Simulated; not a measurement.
# 1T-PbI2 bilayer (AA) in a perpendicular field, part 3 of 3

What dipole does a perpendicular field induce in the 1T-PbI2 bilayer (AA), and does the gap follow? A positive field points along +c.

Plane-wave DFT, PBE-D3(BJ), built-in PAW.

So far, gap along the path (eV): step 3 (atoms held, field 0, start network) 2.45; step 4 (field 0.1 V/Å) 2.41; step 5 (field -0.1 V/Å) 2.41; step 6 (field 0.2 V/Å) 2.30.

## 7. Single point, field 0.3 V/Å

input.yaml reads:

```yaml
crystal:
  lattice:
    - [4.5543712259, 0.0, 0.0]
    - [-2.277185613, 3.9442011799, 0.0]
    - [0.0, 0.0, 28.8084668109]
  atoms:
    - { symbol: I, position: [0.6666666667, 0.3333333333, 0.3124081562] }
    - { symbol: Pb, position: [0.0, 0.0, 0.3783825918] }
    - { symbol: I, position: [0.3333333333, 0.6666666667, 0.444161441] }
    - { symbol: I, position: [0.6666666667, 0.3333333333, 0.555838559] }
    - { symbol: Pb, position: [0.0, 0.0, 0.6216174082] }
    - { symbol: I, position: [0.3333333333, 0.6666666667, 0.6875918438] }
kpoints:
  mp_grid: { grid: [12, 12, 1] }
  band_path:
    path: [[0, 0, 0], [0.5, 0, 0], [0.33333333, 0.33333333, 0], [0, 0, 0]]
    npoints: 16
hamiltonian:
  xc: pbe
  dispersion: d3bj
scf:
  occupations: { method: fermi_dirac, width: 0.02585 }
  convergence: { dr2_threshold: 1.0e-10 }
efield:
  axis: 3
  dipole_correction: true
  ramp_position: 0.9659
  ramp_width: 0.0682
  amplitude: 0.3
output:
  write_potential: true
  write_density: true
  volumetric_format: npy
```

Started as:

```
$ dft run input.yaml --threads 4 --pin off --max-ram 8192MiB --backend cpu --events-out ev --progress --plain --runs-dir out
```

Numbers of over 12 decimals in the logs are rounded to 6 here.

The log of the run:

```text
[...]
Crystal: 6 atoms, lattice volume = 517.497 Å³
Basis set: ecut = 420 eV, 10159 PW (Γ)
Bands: 58, of which v1, the nominal top of the filled ones, is band 48 counted from 1 (47 counted from 0)
Symmetry: 6 space group operations
k-points: 19 of 144 (time reversal used)
[...]
k-point 0: bands = [... 44 lower, -1.3879, -1.2026, -1.2026, -0.7823, 1.5013, 1.9327, 2.4055, 2.4055, ... 6 higher]
  k-point 1: bands = [... 44 lower, -1.4215, -1.1905, -1.1233, -0.7176, 1.7087, 2.1194, 2.3841, 2.4701, ... 6 higher]
  k-point 2: bands = [... 44 lower, -1.4709, -1.1978, -1.0723, -0.6813, 1.9719, 2.3979, 2.5427, 2.6246, ... 6 higher]
  k-point 18: bands = [... 44 lower, -1.5599, -1.5098, -1.3460, -0.8271, 2.6857, 2.7117, 3.3077, 3.3364, ... 6 higher]
[key lines of the parts left out:]
SCF converged after 14 iterations
Free energy (F): -53870.018094 eV
Fermi energy:    0.450765 eV
Dipole field:    D = 0.118491 V/Å  (p = 0.338868 e·Å, saw-weighted, corrected)
```

Run time: 78 s. Hardware: 4 threads of Intel Xeon at 2.50GHz (Skylake/Cascade Lake), shared host; peak memory 1.4 GiB; 3.8 min of CPU time.

The dipole is 0.339 e·Å, and the gap 2.172 eV.

## 8. Response, atoms held

This step: plane-wave DFT, PBE-D3(BJ), built-in PAW; response to a field along the normal, atoms held.

The dipoles give the slope, and the difference of two potentials shows where the field is screened.

Numbers from this step:

```
equivalent conductor thickness p/(ε₀AE) : 11.37 Å
distance between the outer atoms        : 10.81 Å
```

Dipole of the cell against applied field:

```
applied field (V/Å)  dipole of the cell (e·Å)
             -0.100                    -0.113
              0.000                         0
              0.100                     0.113
              0.200                     0.226
              0.300                     0.339
```

Local field over the applied field, running mean. From the potentials at -0.1 and 0.1 V/Å; running mean over 2.8 Å. Table of local field over applied field by z:

```csv
z (Å),local field over applied field
4.5,0.998
5.0,0.995
5.5,0.984
6.0,0.956
6.5,0.892
7.0,0.780
7.5,0.635
8.0,0.478
8.5,0.326
9.0,0.202
9.5,0.126
10.0,0.0967
10.5,0.0870
11.0,0.0857
11.5,0.0896
12.0,0.105
12.5,0.143
13.0,0.215
13.5,0.292
14.0,0.340
14.5,0.352
15.0,0.326
15.5,0.264
16.0,0.184
16.5,0.125
17.0,0.0969
17.5,0.0874
18.0,0.0856
18.5,0.0891
19.0,0.105
19.5,0.149
20.0,0.244
20.5,0.383
21.0,0.538
21.5,0.693
22.0,0.828
22.5,0.922
23.0,0.970
23.5,0.990
24.0,0.997
24.5,0.999
```

Electrons, planar mean, per unit field. Induced electron density against z:

z (Å), induced electron density (e/Å³ per V/Å) and a bar from the least value:
```
      4.5    0.00001 ###############
      5.0    0.00002 ###############
      5.5    0.00006 ###############
      6.0    0.00017 ################
      6.5    0.00048 #################
      7.0    0.00122 #####################
      7.5    0.00255 ###########################
      8.0    0.00318 ##############################
      8.5    0.00165 #######################
      9.0    0.00086 ###################
      9.5    0.00022 ################
     10.0   -0.00029 ##############
     10.5   -0.00044 #############
     11.0    0.00015 ################
     11.5    0.00043 #################
     12.0    0.00002 ###############
     12.5   -0.00014 ##############
     13.0   -0.00132 #########
     13.5   -0.00192 ######
     14.0   -0.00181 #######
     14.5    0.00048 #################
     15.0    0.00223 ##########################
     15.5    0.00156 ######################
     16.0    0.00087 ###################
     16.5    0.00015 ################
     17.0   -0.00024 ##############
     17.5   -0.00043 #############
     18.0    0.00012 ################
     18.5    0.00047 #################
     19.0    0.00003 ###############
     19.5   -0.00016 ##############
     20.0   -0.00137 #########
     20.5   -0.00225 ####
     21.0   -0.00321 
     21.5   -0.00200 ######
     22.0   -0.00087 ###########
     22.5   -0.00032 ##############
     23.0   -0.00011 ###############
     23.5   -0.00004 ###############
     24.0   -0.00001 ###############
     24.5    0.00000 ###############
```

The smaller of the gaps on the path and on the k-mesh, counted as 0 under 0.03 eV. The gap by applied field:

| applied field (V/Å) | gap (eV) |
| --- | --- |
| -0.100 | 2.41 |
| 0.000 | 2.45 |
| 0.100 | 2.41 |
| 0.200 | 2.30 |
| 0.300 | 2.17 |

By hand: between -0.1 and 0.1 V/Å the dipole changes by 0.2258 e·Å, a slope of 1.129 e·Å²/V. A perfect conductor of thickness t has p = ε₀AEt, so t = 180.95 × 1.129 / 17.963 = 11.37 Å (e/ε₀ = 180.95 V·Å, A in Å²).

The induced dipole is that of a conductor 11.37 Å thick.

## 9. Outcome

```json
{"gap without field": "2.45 eV", "ionisation energy, upper face": "6.26 eV", "electron affinity, upper face": "3.81 eV", "equivalent conductor thickness, atoms held": "11.4 Å"}
```

The induced dipole equals that of a perfect conductor 11.37 Å thick, while the outer atoms lie 10.81 Å apart; an out-of-plane ε follows only once a thickness t is chosen, by 1 − 1/ε = 11.37 Å / t. The gap goes from 2.45 eV to 2.17 eV at 0.3 V/Å. Semilocal functionals give gaps that are too small, and excitons are not included. Atoms moved by up to 2.0 Å in the relaxation, so the end structure is to be read from its coordinates and not from the name. Spin-orbit coupling is left out, which matters for the bands of elements this heavy.

[Logs are printed without paths, hosts, clocks, repeated set-up lines and the standing remarks that a program may print on its own settings, such as how far it seeks lower states.]

[Hosts, paths, dates, database ids (printed as entryN), source tags and the programs' standing remarks are cut or masked in the printed files.]

[Maps of the electrostatic potential energy from the program leave out the sawtooth potential of an applied field or a dipole correction, so their vacuum need not be flat; planar profiles and work functions include it.]
